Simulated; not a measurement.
Two G0W0 runs on GaS/GaS/GaS (GaSe type multilayer).

The cell holds 12 atoms: 6 Ga and 6 S. Its edges and angles: a = 3.593 Å, b = 3.593 Å, c = 63.400 Å, α = 90.0°, β = 90.0°, γ = 120.0°. Regions: layer 1 (GaS), 4 atoms (2 Ga and 2 S); layer 2 (GaS), 4 atoms (2 Ga and 2 S); layer 3 (GaS), 4 atoms (2 Ga and 2 S). Vacuum lies along c.

```xyz
12
Lattice="3.5929 0.0000 0.0000 -1.7964 3.1115 0.0000 0.0000 0.0000 63.4000" Properties=species:S:1:pos:R:3
Ga    0.0000    2.0743   25.1973
Ga    0.0000    2.0743   22.7479
S     1.7964    1.0372   26.2841
S     1.7964    1.0372   21.6569
Ga    1.7964    1.0372   32.9241
Ga    1.7964    1.0372   30.4759
S     0.0000    2.0743   34.0103
S     0.0000    2.0743   29.3897
Ga    0.0000    2.0743   40.6521
Ga    0.0000    2.0743   38.2027
S     1.7964    1.0372   41.7431
S     1.7964    1.0372   37.1159
```

The structure was relaxed with PBE-D3(BJ). The runs that relaxed it are not among those shown.

The first (start PBE, 6×6×1 mesh, 942 empty bands, screening to 70 eV, PAW set soft_1 files; 1 × NVIDIA H100 80GB HBM3 (shared by 6 runs) with 3 threads of AMD EPYC 7R13 (Zen 3), shared host) gave, on its mesh: starting gap 1.88 eV, G0W0 gap 2.71 eV, mean of 1 + 4πα/V (set by the cell height) 2.53, 96 s.

**Question.** The second changes empty bands from 942 to 376 and screening cutoff (eV) from 70.0 to 38. What does it give?

It gave: starting gap 1.88 eV, G0W0 gap 2.57 eV, mean of 1 + 4πα/V (set by the cell height) 2.55, 41 s. The G0W0 gap moves by −0.14 eV, +0.00 eV from the start and −0.14 eV from the correction. Σc changes by +0.30 eV at the valence top and +0.16 eV at the conduction bottom, and Σx − Vxc between them by +0.00 eV.

Limits: not at the basis limit; coarse mesh for a sheet; no spin-orbit coupling.

[Paths, hosts, dates, memory and timing lines, banners, echoed tables and standing remarks are left out of the program output.]

[Logs are printed without paths, hosts, clocks, repeated set-up lines and the standing remarks that a program may print on its own settings, such as how far it seeks lower states.]

[Runs of the session that timed out or met a known fault of the program may be left out.]

[Cells called generated may have been cut or substituted from an entry of the Crystallography Open Database or the Materials Project.]

[Hosts, paths, dates, database ids (printed as entryN), source tags and the programs' standing remarks are cut or masked in the printed files.]
